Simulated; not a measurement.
Entries from a set of simulations; values are calculated unless marked as measured.

```
! title: Simulated STM of Rh(111)-(√3×√3)R30°-Ag surface alloy
! method: plane-wave DFT, PBE-D3(BJ), built-in PAW; Tersoff-Hamann images (and 1 further level or step)
! program: unnamed code
! settings of one run: cutoff 420 eV, 18×18×1 k-mesh, Fermi-Dirac occupations, smearing width 0.05 eV, surface Rh(111)-(√3×√3)R30°-Ag surface alloy, biases (-0.3, -1, -2, 0.3, 1, 2) V, heights (2.5, 4) Å, PAW set soft 2
! cost: 4 runs, 7.1 min in all on 4 threads of Intel Xeon Platinum 8259CL at 2.50GHz (Skylake/Cascade Lake), shared host (the runs of this entry)
! notes: The program’s warnings: published levels not confirmed and xc potential rough in thin density. The in-plane cell was held at the value typed in, not relaxed. Spin-orbit coupling is left out, which matters for the bands of elements this heavy.
! work function: 4.99 eV
! filled states, sample bias -0.3 V, setpoint the mean density at 2.5 Å: corrugation 0.087 Å, highest over Rh
! filled states, sample bias -0.3 V, setpoint the mean density at 4 Å: corrugation 0.012 Å, highest over Rh
! filled states, sample bias -1 V, setpoint the mean density at 2.5 Å: corrugation 0.13 Å, highest over Ag
! filled states, sample bias -1 V, setpoint the mean density at 4 Å: corrugation 0.039 Å, highest over Ag
! filled states, sample bias -2 V, setpoint the mean density at 2.5 Å: corrugation 0.25 Å, highest over Ag
! filled states, sample bias -2 V, setpoint the mean density at 4 Å: corrugation 0.12 Å, highest over Ag
! empty states, sample bias +0.3 V, setpoint the mean density at 2.5 Å: corrugation 0.13 Å, highest over Rh
! empty states, sample bias +0.3 V, setpoint the mean density at 4 Å: corrugation 0.016 Å, highest over Rh
! empty states, sample bias +1 V, setpoint the mean density at 2.5 Å: corrugation 0.097 Å, highest over Ag
! empty states, sample bias +1 V, setpoint the mean density at 4 Å: corrugation 0.030 Å, highest over Ag
! empty states, sample bias +2 V, setpoint the mean density at 2.5 Å: corrugation 0.15 Å, highest over Ag
! empty states, sample bias +2 V, setpoint the mean density at 4 Å: corrugation 0.053 Å, highest over Ag
CELL_PARAMETERS angstrom
4.65403 0.00000 0.00000
2.32702 4.03051 0.00000
0.00000 0.00000 23.92979
ATOMIC_POSITIONS crystal
Rh 0.00000 0.00000 0.35521
Rh 0.33333 0.33333 0.35521
Rh 0.66667 0.66667 0.35521
Rh 0.00000 0.66667 0.44689
Rh 0.33333 0.00000 0.44689
Rh 0.66667 0.33333 0.44689
Rh 0.99629 0.33704 0.53700
Rh 0.33704 0.66667 0.53700
Rh 0.66667 0.99629 0.53700
Rh 0.00000 0.00000 0.62690
Rh 0.33333 0.33333 0.62690
Ag 0.66667 0.66667 0.64627
```

[Logs are printed without paths, hosts, clocks, repeated set-up lines and the standing remarks that a program may print on its own settings, such as how far it seeks lower states.]

[Hosts, paths, dates, database ids (printed as entryN), source tags and the programs' standing remarks are cut or masked in the printed files.]
